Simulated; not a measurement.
**SrZnCu in the AlB2 type: electron–phonon coupling and resistivity**

Question: is the lattice of SrZnCu in the AlB2 type stable, and if so, what are its coupling constant and resistivity?

Program: an electronic-structure code. Level of theory: DFT PBE, scalar-relativistic, plane waves, PAW; PAW set soft_1. Results are calculated unless marked as measured.

The structure was built from a prototype and need not be the compound's stable phase.

**1. Starting point**

Symmetry: P-6m2, No. 187, hexagonal system. The conventional cell has a = 4.504 Å, b = 4.504 Å, c = 4.729 Å, α = 90.00°, β = 90.00°, γ = 120.00°. Nearest to Sr lie 6 Cu at 3.51 Å and 6 Zn at 3.51 Å. Nearest to Zn lie 3 Cu at 2.60 Å and 6 Sr at 3.51 Å. Nearest to Cu lie 3 Zn at 2.60 Å and 6 Sr at 3.51 Å. Farther neighbours are not listed.

**2. Relaxing cell and atoms**

Lattice constant and positions set the bands and the force constants, so the cell is relaxed first.

The input, input.yaml:

```yaml
crystal:
  lattice:
    - [4.50387, 0.0, 0.0]
    - [-2.25194, 3.90047, 0.0]
    - [0.0, 0.0, 4.72906]
  atoms:
    - { symbol: Sr, position: [0.0, 0.0, 0.0] }
    - { symbol: Zn, position: [0.33333333, 0.66666667, 0.5] }
    - { symbol: Cu, position: [0.66666667, 0.33333333, 0.5] }
kpoints:
  mp_grid: { grid: [9, 9, 6] }
hamiltonian:
  xc: pbe
  pseudopotentials: { kind: paw, paw: { folder: soft_1 } }
scf:
  occupations: { method: gaussian, width: 0.1 }
output:
  forces: true
  stress: true
  eigenvalues: true
relax:
  adjacent_minimum: "off"
  f_tol: 0.005
  max_steps: 80
  cell: { stress_tol: 0.05 }
```

The run is started by

```console
$ dft run input.yaml --threads 4 --pin off --max-ram 12288MiB --backend cpu --events-out ev --progress --plain --runs-dir out
```

Numbers of over 12 decimals in the logs are rounded to 6 here.

Log:

```text
Engine: dft, x86_64-unknown-linux-gnu
Pseudopotentials: kind: paw
Pseudopotential: Sr, paw, valence charge 10, recommended cutoff 420 eV (normal), soft_1/Sr.paw
Pseudopotential: Zn, paw, valence charge 12, recommended cutoff 420 eV (normal), soft_1/Zn.paw
Pseudopotential: Cu, paw, valence charge 19, recommended cutoff 420 eV (normal), soft_1/Cu.paw
Functional definition: PBE
  parameter kappa = 0.804
  parameter beta = 0.066725
  exchange = pbe_x(kappa = kappa, mu = beta*pi^2/3)
  correlation = pbe_c(beta = beta)
Crystal: 3 atoms, lattice volume = 83.076 Å³
Basis set: ecut = 420 eV, 1629 PW (Γ), exchange–correlation on 64×64×64 points (8 copies of the dense FFT grid, shifted against one another)
Bands: 25, of which v1, the nominal top of the filled ones, is band 21 counted from 1 (20 counted from 0)
Symmetry: 12 space group operations
Space group: P-6m2 (ITA 187), of the structure as read, at distance tolerance 4.4e-5 Å
k-points: 48 of 486 (time reversal used)
Non-local potential: Sr, projectors of the file, l = 0: 3, l = 1: 2, l = 2: 2
Non-local potential: Zn, projectors of the file, l = 0: 2, l = 1: 2, l = 2: 3, l = 3: 1
Non-local potential: Cu, projectors of the file, l = 0: 3, l = 1: 2, l = 2: 3, l = 3: 1
PAW form: soft (Blöchl's): semilocal exchange-correlation on the pseudo side does not see the compensation charge
PAW one-centre angular grid: Sr, 110 points (default); XC on 64 Gauss nodes
PAW one-centre angular grid: Zn, 590 points (default); XC on 64 Gauss nodes
PAW one-centre angular grid: Cu, 590 points (default); XC on 64 Gauss nodes
Initial density: superposition of atomic densities (chi_scale 0.1, normalization cell, long waves kept (reshape's long-wave potential 0.00 eV rms))
Initial wavefunctions: pseudopotential atomic-orbital guess
Functional: x = pbe(κ = 0.804, μ = 0.219515), c = pbe(β = 0.066725)
SCF iter   1: F=—  HF=-13499.808394 eV  |F-HF|=—  |Δ(HF+E_count)|=         —  Δρ=6.32e-1  dr2=2.90e2  ethr=3.10e-3  ⟨swp⟩=8.3  Hψ=6807  notcnv=0
preconditioner: auto → Kerker (q_TF=auto, 2.425 Å⁻¹)  [metal: Δε(μ)=0.004 eV  Ē_g=8.508 eV  σ=0.100 eV  W_gap=0.02  n_scr=20 (ndim 8)  ℏωp=22.7 eV  f_vac=0.000  D(μ)=12.64/eV (n_scr^D=210)]
SCF iter   2: F=—  HF=-13490.469527 eV  |F-HF|=—  |Δ(HF+E_count)|=    9.34e0  Δρ=2.53e-1  dr2=4.64e1  ethr=3.10e-3  ⟨swp⟩=3.1  Hψ=2857  notcnv=0  defer=2
SCF iter   3: F=—  HF=-13489.151394 eV  |F-HF|=—  |Δ(HF+E_count)|=    1.32e0  Δρ=8.81e-2  dr2=6.43e0  ethr=3.10e-3  ⟨swp⟩=2.1  Hψ=2396  notcnv=0  defer=11
SCF iter   4: F=—  HF=-13489.151253 eV  |F-HF|=—  |Δ(HF+E_count)|=   1.41e-4  Δρ=5.93e-2  dr2=3.00e0  ethr=3.10e-3  ⟨swp⟩=2.1  Hψ=2389  notcnv=0  defer=17
SCF iter   5: F=—  HF=-13489.003908 eV  |F-HF|=—  |Δ(HF+E_count)|=   1.47e-1  Δρ=3.87e-2  dr2=1.38e0  ethr=3.10e-3  ⟨swp⟩=1.9  Hψ=1274  notcnv=0  defer=17
SCF iter   6: F=—  HF=-13488.850692 eV  |F-HF|=—  |Δ(HF+E_count)|=   1.53e-1  Δρ=1.26e-2  dr2=1.70e-1  ethr=3.10e-3  ⟨swp⟩=2.1  Hψ=1763  notcnv=0  defer=18
SCF iter   7: F=—  HF=-13488.820988 eV  |F-HF|=—  |Δ(HF+E_count)|=   2.97e-2  Δρ=3.27e-3  dr2=7.43e-3  ethr=4.15e-4  ⟨swp⟩=2.0  Hψ=1628  notcnv=0  defer=18
SCF iter   8: F=—  HF=-13488.826989 eV  |F-HF|=—  |Δ(HF+E_count)|=   6.00e-3  Δρ=3.65e-3  dr2=1.27e-2  ethr=1.81e-5  ⟨swp⟩=2.0  Hψ=1905  notcnv=0  defer=17
SCF iter   9: F=—  HF=-13488.824957 eV  |F-HF|=—  |Δ(HF+E_count)|=   2.03e-3  Δρ=8.10e-4  dr2=4.88e-4  ethr=1.81e-5  ⟨swp⟩=2.0  Hψ=1534  notcnv=0  defer=17
SCF iter  10: F=—  HF=-13488.824897 eV  |F-HF|=—  |Δ(HF+E_count)|=   6.06e-5  Δρ=1.44e-4  dr2=1.76e-5  ethr=1.19e-6  ⟨swp⟩=2.0  Hψ=1443  notcnv=0  defer=17
SCF iter  11: F=—  HF=-13488.824894 eV  |F-HF|=—  |Δ(HF+E_count)|=   2.48e-6  Δρ=4.61e-5  dr2=1.83e-6  ethr=4.30e-8  ⟨swp⟩=2.1  Hψ=1667  notcnv=0  defer=17
SCF iter  12: F=—  HF=-13488.824894 eV  |F-HF|=—  |Δ(HF+E_count)|=   3.56e-7  Δρ=2.76e-5  dr2=6.03e-7  ethr=4.46e-9  ⟨swp⟩=2.5  Hψ=1778  notcnv=0  defer=17
SCF iter  13: F=-13488.824894 eV  HF=-13488.824894 eV  |F-HF|=2.67e-8  |Δ(HF+E_count)|=   5.40e-8  Δρ=8.56e-6  dr2=5.15e-8  ethr=2.44e-10  ⟨swp⟩=7.6  Hψ=6403  notcnv=0
SCF 1 converged in 13 iterations: F = -13488.824894 eV  dr2 = 5.15e-8
  greatest PAW one-centre occupation: 1.000 electrons in one spin orbital (limit 2), on the Cu atom at site 2 (counted from 0), in its partial waves of l = 0
relax step   1: F+E_penalty+E_count = -13488.82489432 eV  Δ(F+E_penalty+E_count) = +0.000e0 eV  max|allowed force component| = 3.238e-17 eV/Å  Δτ_max = 0.0000 Å  P = -3.841 GPa  Ω = 83.076 Å³  (13 SCF iters, dr2 threshold 1.00e-7 eV, accepted)
Crystal: 3 atoms, lattice volume = 76.408 Å³
Basis set: ecut = 420 eV, 1509 PW (Γ), exchange–correlation on 64×64×64 points (8 copies of the dense FFT grid, shifted against one another)
Initial density: handed on by an earlier stage of this run
Initial wavefunctions: those handed on with the density
iter 1 solved again at ethr=9.76e-4 eV; its pass at ethr=3.10e-3 eV (dr2=4.00e-1 eV) is discarded
SCF iter   1: F=—  HF=-13488.998115 eV  |F-HF|=—  |Δ(HF+E_count)|=         —  Δρ=2.50e-2  dr2=4.03e-1  ethr=9.76e-4  ⟨swp⟩=1.0  Hψ=6517  notcnv=0
preconditioner: auto → Kerker (q_TF=auto, 2.459 Å⁻¹)  [metal: Δε(μ)=0.027 eV  Ē_g=9.367 eV  σ=0.100 eV  W_gap=0.15  n_scr=20 (ndim 8)  ℏωp=23.7 eV  f_vac=0.000  D(μ)=1.77/eV (n_scr^D=8)]
SCF iter   2: F=—  HF=-13488.951692 eV  |F-HF|=—  |Δ(HF+E_count)|=   4.64e-2  Δρ=4.24e-3  dr2=3.11e-2  ethr=9.76e-4  ⟨swp⟩=2.0  Hψ=1693  notcnv=0
SCF iter   3: F=—  HF=-13488.944033 eV  |F-HF|=—  |Δ(HF+E_count)|=   7.66e-3  Δρ=3.29e-3  dr2=1.65e-2  ethr=7.59e-5  ⟨swp⟩=2.3  Hψ=1934  notcnv=0
SCF iter   4: F=—  HF=-13488.941505 eV  |F-HF|=—  |Δ(HF+E_count)|=   2.53e-3  Δρ=1.08e-3  dr2=2.03e-3  ethr=4.03e-5  ⟨swp⟩=2.0  Hψ=1447  notcnv=0  defer=1
SCF iter   5: F=—  HF=-13488.942090 eV  |F-HF|=—  |Δ(HF+E_count)|=   5.85e-4  Δρ=1.91e-3  dr2=1.52e-3  ethr=4.96e-6  ⟨swp⟩=2.0  Hψ=1781  notcnv=0  defer=1
SCF iter   6: F=—  HF=-13488.941288 eV  |F-HF|=—  |Δ(HF+E_count)|=   8.02e-4  Δρ=2.75e-4  dr2=7.16e-5  ethr=3.71e-6  ⟨swp⟩=2.1  Hψ=1558  notcnv=0  defer=1
SCF iter   7: F=—  HF=-13488.941327 eV  |F-HF|=—  |Δ(HF+E_count)|=   3.85e-5  Δρ=2.04e-4  dr2=2.48e-5  ethr=1.75e-7  ⟨swp⟩=2.0  Hψ=1793  notcnv=0  defer=1
SCF iter   8: F=—  HF=-13488.941323 eV  |F-HF|=—  |Δ(HF+E_count)|=   4.02e-6  Δρ=2.13e-5  dr2=3.90e-7  ethr=6.04e-8  ⟨swp⟩=2.0  Hψ=1781  notcnv=0  defer=1
SCF iter   9: F=-13488.941323 eV  HF=-13488.941323 eV  |F-HF|=2.54e-8  |Δ(HF+E_count)|=   8.88e-8  Δρ=9.56e-6  dr2=6.86e-8  ethr=7.32e-10  ⟨swp⟩=8.2  Hψ=5610  notcnv=0
[...]
SCF iter   5: F=—  HF=-13488.958140 eV  |F-HF|=—  |Δ(HF+E_count)|=   3.38e-4  Δρ=1.28e-3  dr2=6.72e-4  ethr=1.94e-6  ⟨swp⟩=2.0  Hψ=2004  notcnv=0
SCF iter   6: F=—  HF=-13488.957751 eV  |F-HF|=—  |Δ(HF+E_count)|=   3.89e-4  Δρ=1.73e-4  dr2=2.81e-5  ethr=1.64e-6  ⟨swp⟩=2.0  Hψ=1646  notcnv=0  defer=1
SCF iter   7: F=—  HF=-13488.957763 eV  |F-HF|=—  |Δ(HF+E_count)|=   1.27e-5  Δρ=1.17e-4  dr2=7.65e-6  ethr=6.84e-8  ⟨swp⟩=2.0  Hψ=1785  notcnv=0  defer=1
SCF iter   8: F=—  HF=-13488.957763 eV  |F-HF|=—  |Δ(HF+E_count)|=   5.32e-7  Δρ=3.00e-5  dr2=4.58e-7  ethr=1.86e-8  ⟨swp⟩=2.0  Hψ=1901  notcnv=0  defer=1
SCF iter   9: F=-13488.957763 eV  HF=-13488.957763 eV  |F-HF|=5.23e-8  |Δ(HF+E_count)|=   1.94e-7  Δρ=6.07e-6  dr2=3.14e-8  ethr=7.32e-10  ⟨swp⟩=7.6  Hψ=5558  notcnv=0
SCF 3 converged in 9 iterations: F = -13488.957763 eV  dr2 = 3.14e-8
relax step   3: F+E_penalty+E_count = -13488.95776304 eV  Δ(F+E_penalty+E_count) = -1.644e-2 eV  max|allowed force component| = 9.329e-17 eV/Å  Δτ_max = 0.0000 Å  P = +0.434 GPa  Ω = 72.436 Å³  energy of the carried Pulay correction = +2.816e-3 eV  (9 SCF iters, dr2 threshold 3.00e-7 eV, accepted)
[...]
relax step   4: F+E_penalty+E_count = -13488.95883830 eV  Δ(F+E_penalty+E_count) = -1.075e-3 eV  max|allowed force component| = 7.324e-17 eV/Å  Δτ_max = 0.0000 Å  P = +0.115 GPa  Ω = 72.919 Å³  energy of the carried Pulay correction = +2.678e-3 eV  (7 SCF iters, dr2 threshold 3.00e-7 eV, accepted)
[...]
relax step   5: F+E_penalty+E_count = -13488.95917943 eV  Δ(F+E_penalty+E_count) = -3.411e-4 eV  max|allowed force component| = 1.342e-16 eV/Å  Δτ_max = 0.0000 Å  P = +0.009 GPa  Ω = 72.974 Å³  energy of the carried Pulay correction = +2.658e-3 eV  (6 SCF iters, dr2 threshold 8.25e-8 eV, accepted)
[...]
relax step   6: F+E_penalty+E_count = -13488.95922337 eV  Δ(F+E_penalty+E_count) = -4.395e-5 eV  max|allowed force component| = 1.033e-16 eV/Å  Δτ_max = 0.0000 Å  P = -0.007 GPa  Ω = 72.952 Å³  energy of the carried Pulay correction = +2.663e-3 eV  (10 SCF iters, accepted)
Basis set: ecut = 420 eV, 1497 PW (Γ), exchange–correlation on 60×60×60 points (8 copies of the dense FFT grid, shifted against one another)
Initial wavefunctions: pseudopotential atomic-orbital guess (no wavefunctions were taken with the density)
iter 1 solved again at ethr=6.25e-6 eV; its pass at ethr=3.10e-3 eV (dr2=2.56e-3 eV) is discarded
SCF iter   1: F=—  HF=-13488.956569 eV  |F-HF|=—  |Δ(HF+E_count)|=         —  Δρ=2.35e-4  dr2=1.41e-5  ethr=6.25e-6  ⟨swp⟩=3.4  Hψ=9249  notcnv=0
eigensolver tolerance schedule: the retry pair's looser diagonalisation over-reported the residual by 181.10 of it (diagonalisation noise at 0.58 of the residual, at the tolerance the schedule requests for it); recorded, not acted on — ethr = c·dr2/N_el stays at c = 1.0e-1
preconditioner: auto → Kerker (q_TF=auto, 2.478 Å⁻¹)  [metal: Δε(μ)=0.087 eV  Ē_g=9.668 eV  σ=0.100 eV  W_gap=0.45  n_scr=20 (ndim 8)  ℏωp=24.2 eV  f_vac=0.000  D(μ)=2.01/eV (n_scr^D=20)]
SCF iter   2: F=—  HF=-13488.956588 eV  |F-HF|=—  |Δ(HF+E_count)|=   1.88e-5  Δρ=6.08e-4  dr2=1.53e-4  ethr=3.43e-8  ⟨swp⟩=2.5  Hψ=2293  notcnv=0
SCF iter   3: F=—  HF=-13488.956594 eV  |F-HF|=—  |Δ(HF+E_count)|=   6.28e-6  Δρ=4.83e-4  dr2=9.50e-5  ethr=3.43e-8  ⟨swp⟩=2.5  Hψ=2241  notcnv=0
SCF iter   4: F=—  HF=-13488.956572 eV  |F-HF|=—  |Δ(HF+E_count)|=   2.21e-5  Δρ=1.41e-4  dr2=8.07e-6  ethr=3.43e-8  ⟨swp⟩=2.0  Hψ=2189  notcnv=0
SCF iter   5: F=—  HF=-13488.956574 eV  |F-HF|=—  |Δ(HF+E_count)|=   1.62e-6  Δρ=2.66e-5  dr2=1.77e-7  ethr=1.97e-8  ⟨swp⟩=2.0  Hψ=1751  notcnv=0
SCF iter   6: F=—  HF=-13488.956571 eV  |F-HF|=—  |Δ(HF+E_count)|=   2.63e-6  Δρ=1.10e-5  dr2=5.69e-8  ethr=4.32e-10  ⟨swp⟩=2.0  Hψ=2188  notcnv=0
SCF iter   7: F=—  HF=-13488.956571 eV  |F-HF|=—  |Δ(HF+E_count)|=   4.62e-9  Δρ=1.50e-6  dr2=7.99e-10  ethr=1.39e-10  ⟨swp⟩=2.0  Hψ=1737  notcnv=0
SCF iter   8: F=—  HF=-13488.956571 eV  |F-HF|=—  |Δ(HF+E_count)|=   1.27e-9  Δρ=1.38e-6  dr2=8.31e-10  ethr=1.95e-12  ⟨swp⟩=2.0  Hψ=1802  notcnv=0
SCF iter   9: F=—  HF=-13488.956571 eV  |F-HF|=—  |Δ(HF+E_count)|=  9.09e-12  Δρ=1.88e-7  dr2=3.53e-11  ethr=1.95e-12  ⟨swp⟩=2.2  Hψ=1801  notcnv=0
SCF iter  10: F=-13488.956571 eV  HF=-13488.956571 eV  |F-HF|=9.09e-12  |Δ(HF+E_count)|=  1.82e-12  Δρ=5.93e-8  dr2=3.71e-12  ethr=1.00e-12  ⟨swp⟩=6.7  Hψ=5874  notcnv=0
SCF 7 converged in 10 iterations: F = -13488.956571 eV  dr2 = 3.71e-12
relax step   7: F+E_penalty+E_count = -13488.95657125 eV  Δ(F+E_penalty+E_count) = +2.652e-3 eV  max|allowed force component| = 9.339e-17 eV/Å  Δτ_max = 0.0000 Å  P = -0.015 GPa  Ω = 72.952 Å³  stress off target by 3.45e-2 GPa  SCF on the basis re-selected at this cell (its energy is not comparable with the rows above)  (10 SCF iters)
basis re-selected at this cell: Δ(F+E_penalty+E_count) = +2.652e-3 eV, ΔP = -0.008 GPa vs the last step (what re-selecting the basis moved, of the pressure what is left beyond the Pulay correction that the steps carried, after the strain that the cell walked since its last selection, with what the two solves' SCF thresholds leave and, on support functions, any second-order correction that the steps lacked; it is no measure of the basis error at this ecutwfc). The dense FFT grid was sized anew with the basis: this SCF ran on 30×30×30 points, the steps before it on 32×32×32, so part of this shift can come from that change (see relax.cell in the input reference). [rest of the remark cut]
SCF converged after 10 iterations
Free energy (F): -13488.956571 eV
Harris-Foulkes:  -13488.956571 eV  (|F-HF|=9.09e-12)
Internal energy: -13488.946532 eV  (E = F + TS)
E sigma→0 (E₀):  -13488.951552 eV
Entropy (-TS):   -0.010039 eV (-3.346 meV/atom)
Fermi energy:    8.649502 eV
--- Per-component energies (eV) ---
  E_band       = -583.270951
  E_kinetic    = 641.648670
  E_local      = -9046.337567  (includes V_loc(G=0)·N_el)
  E_nonlocal   = 1942.738943
  E_hartree    = 3690.134359
  E_xc         = -321.115493
  E_vxc        = -293.409406  (∫ρ·V_xc dr)
  E_paw        = -6404.759387  (= ΣΔE_a)
  E_vpaw       = -1208.181124  (= ΣTr[D̂ρ^β])
  E_aug_tail   = 0.000662  (compensation charges beyond the density's cutoff)
  E_ewald      = -3991.256720
  E_smearing   = -0.010039  (= −TS)
  E_closure    = -0.000000  (closes the sum)
  Σ components = -13488.956571   (vs F -13488.956571, Δ=0.00e0)
--- Forces (eV/Å), atoms counted from 1 ---
  atom   1  Sr     0.00000000    -0.00000000    -0.00000000
  atom   2  Zn    -0.00000000     0.00000000     0.00000000
  atom   3  Cu     0.00000000    -0.00000000    -0.00000000
  max |Σ_I F_I| component: 7.72e-17 eV/Å
--- Stress (GPa, compression-positive) ---
       -0.005112       0.000000       0.000000
        0.000000      -0.005112       0.000000
        0.000000       0.000000      -0.034515
  P = ⅓ Tr σ = -0.0149 GPa (-0.149 kbar)
--- Band table (eV; the first three rows and the last of 48) ---
  k-point 0: bands = [... 17 lower, 5.8825, 5.8825, 9.9627, 10.0349, 10.0349, 10.1210, 12.5679, 13.3662]
  k-point 1: bands = [... 17 lower, 5.8747, 5.8747, 8.3729, 10.2676, 10.2676, 11.3428, 12.6449, 12.6449]
  k-point 2: bands = [... 17 lower, 5.8542, 5.8542, 6.7945, 10.9379, 10.9379, 11.9555, 11.9555, 12.5610]
  k-point 47: bands = [... 17 lower, 5.9245, 6.0658, 6.2877, 8.2482, 8.7465, 9.0462, 12.7828, 14.1973]
--- Relaxed structure (6 steps of the walk, 6 accepted, 1 SCFs on fresh bases) ---
  F+E_penalty+E_count = -13488.95657125 eV   max|allowed force component| = 9.339e-17 eV/Å   (the final SCF, on the basis selected at the relaxed cell)
  cell:  # Å, volume = 72.9523 Å³
    - [4.371437, 2.8018672612310523e-6, 8.105228820556764e-18]
    - [-2.185721, 3.785774, -4.052618909311708e-18]
    - [8.51047941947035e-18, 0, 4.408183]
  atoms:
    - { symbol: Sr, position: [0, 0, 0] }
    - { symbol: Zn, position: [0.333333, 0.666667, 0.500000] }
    - { symbol: Cu, position: [0.666667, 0.333333, 0.500000] }
```

The job ended after 26 s (4 threads of Intel Xeon at 2.60GHz (Ice Lake), shared host; peak memory 0.57 GiB).

The steps of the relaxation:

| step | energy less that of the first step (eV) | largest force component (eV/Å) | pressure (GPa) | volume (Å³) |
| --- | --- | --- | --- | --- |
| 1 | 0.0000 | 0.0000 | -3.84 | 83.08 |
| 2 | -0.1164 | 0.0000 | -1.53 | 76.41 |
| 3 | -0.1329 | 0.0000 | 0.43 | 72.44 |
| 4 | -0.1339 | 0.0000 | 0.11 | 72.92 |
| 5 | -0.1343 | 0.0000 | 0.01 | 72.97 |
| 6 | -0.1343 | 0.0000 | -0.01 | 72.95 |
| 7* | -0.1317 | 0.0000 | -0.01 | 72.95 |

Relaxation steps marked * repeat the geometry before them on a plane-wave basis chosen anew for their cell, so energy and pressure can jump there.

Forces are held to the 12 operations that the run works with; a distortion that breaks them can't arise in this run.

| conventional cell, symmetrised | before | after | change |
| --- | --- | --- | --- |
| a (Å) | 4.504 | 4.371 | -2.9 % |
| b (Å) | 4.504 | 4.371 | -2.9 % |
| c (Å) | 4.729 | 4.408 | -6.8 % |
| volume (Å³/atom) | 27.69 | 24.32 | -12.2 % |

Final coordinates:

```xyz
3
Lattice="4.3714 0.0000 0.0000 -2.1857 3.7858 0.0000 0.0000 0.0000 4.4082" Properties=species:S:1:pos:R:3 pbc="T T T"
Sr    0.0000    0.0000    0.0000
Zn    0.0000    2.5239    2.2041
Cu    2.1857    1.2619    2.2041
```

This step gave:

```yaml
pressure: -0.01491 GPa
volume_per_atom: 24.32 Å³/atom
metallic_on_mesh: yes
gap_on_the_k_mesh: 0 eV
```

The largest force is now zero by symmetry and the largest stress component 0.035 GPa.

**3. Relaxation**

The cell moved far, so the relaxation is started again from the new cell to confirm it.

input.yaml, the sections that differ from step 2:

```yaml
crystal:
  lattice:
    - [4.371437345, 2.8019e-06, 0.0]
    - [-2.185721099, 3.7857743909, 0.0]
    - [0.0, 0.0, 4.408183132]
  atoms:
    - { symbol: Sr, position: [0.0, 0.0, 0.0] }
    - { symbol: Zn, position: [0.3333333333, 0.6666666667, 0.5] }
    - { symbol: Cu, position: [0.6666666667, 0.3333333333, 0.5] }
kpoints:
  mp_grid: { grid: [9, 9, 8] }
# hamiltonian, scf, output, relax: as in step 2
```

Log:

```text
[the first part of the log is left out]
  E_vxc        = -293.455003  (∫ρ·V_xc dr)
  E_paw        = -6404.791148  (= ΣΔE_a)
  E_vpaw       = -1208.239015  (= ΣTr[D̂ρ^β])
  E_aug_tail   = 0.000649  (compensation charges beyond the density's cutoff)
  E_ewald      = -4007.507609
  E_smearing   = -0.009919  (= −TS)
  E_closure    = -0.000000  (closes the sum)
  Σ components = -13488.968565   (vs F -13488.968565, Δ=0.00e0)
[...]
--- Stress (GPa, compression-positive) ---
        0.024452      -0.000000      -0.000000
       -0.000000       0.024452       0.000000
       -0.000000       0.000000       0.028450
  P = ⅓ Tr σ = 0.0258 GPa (0.258 kbar)
--- Band table (eV; the first three rows and the last of 60) ---
[...]
--- Relaxed structure (4 steps of the walk, 4 accepted, 1 SCFs on fresh bases) ---
[...]
cell:  # Å, volume = 72.6462 Å³
    - [4.389338, 2.81336403268827e-6, 0]
    - [-2.194672, 3.801277, 5.748633922366707e-19]
    - [0, 6.693750993084699e-19, 4.353957]
  atoms:
    - { symbol: Sr, position: [0, 0, 0] }
    - { symbol: Zn, position: [0.333333, 0.666667, 0.5] }
    - { symbol: Cu, position: [0.666667, 0.333333, 0.5] }
```

It took 19 s on 4 threads; peak memory 0.57 GiB.

The steps of the relaxation:

| step | energy less that of the first step (eV) | largest force component (eV/Å) | pressure (GPa) | volume (Å³) |
| --- | --- | --- | --- | --- |
| 1 | 0.0000 | 0.0000 | -0.02 | 72.95 |
| 2 | -0.0010 | 0.0000 | 0.03 | 72.76 |
| 3 | -0.0013 | 0.0000 | -0.05 | 72.78 |
| 4 | -0.0014 | 0.0000 | 0.03 | 72.65 |
| 5 | -0.0013 | 0.0000 | 0.03 | 72.65 |

The log counts 1 steps on a newly chosen plane-wave basis, not all of them marked here; energy and pressure can jump at such steps.

| conventional cell, symmetrised | before | after | change |
| --- | --- | --- | --- |
| a (Å) | 4.371 | 4.389 | +0.4 % |
| b (Å) | 4.371 | 4.389 | +0.4 % |
| c (Å) | 4.408 | 4.354 | -1.2 % |
| volume (Å³/atom) | 24.32 | 24.22 | -0.4 % |

The relaxed structure:

```xyz
3
Lattice="4.3893 0.0000 0.0000 -2.1947 3.8013 0.0000 0.0000 0.0000 4.3540" Properties=species:S:1:pos:R:3 pbc="T T T"
Sr    0.0000    0.0000    0.0000
Zn    0.0000    2.5342    2.1770
Cu    2.1947    1.2671    2.1770
```

Numbers from this step:

```yaml
pressure: 0.02578 GPa
volume_per_atom: 24.22 Å³/atom
```

The largest force is now zero by symmetry and the largest stress component 0.028 GPa.

(Part 1 of 4 ends here.)

[Logs are printed without paths, hosts, clocks, repeated set-up lines and the standing remarks that a program may print on its own settings, such as how far it seeks lower states.]

[Hosts, paths, dates, database ids (printed as entryN), source tags and the programs' standing remarks are cut or masked in the printed files.]
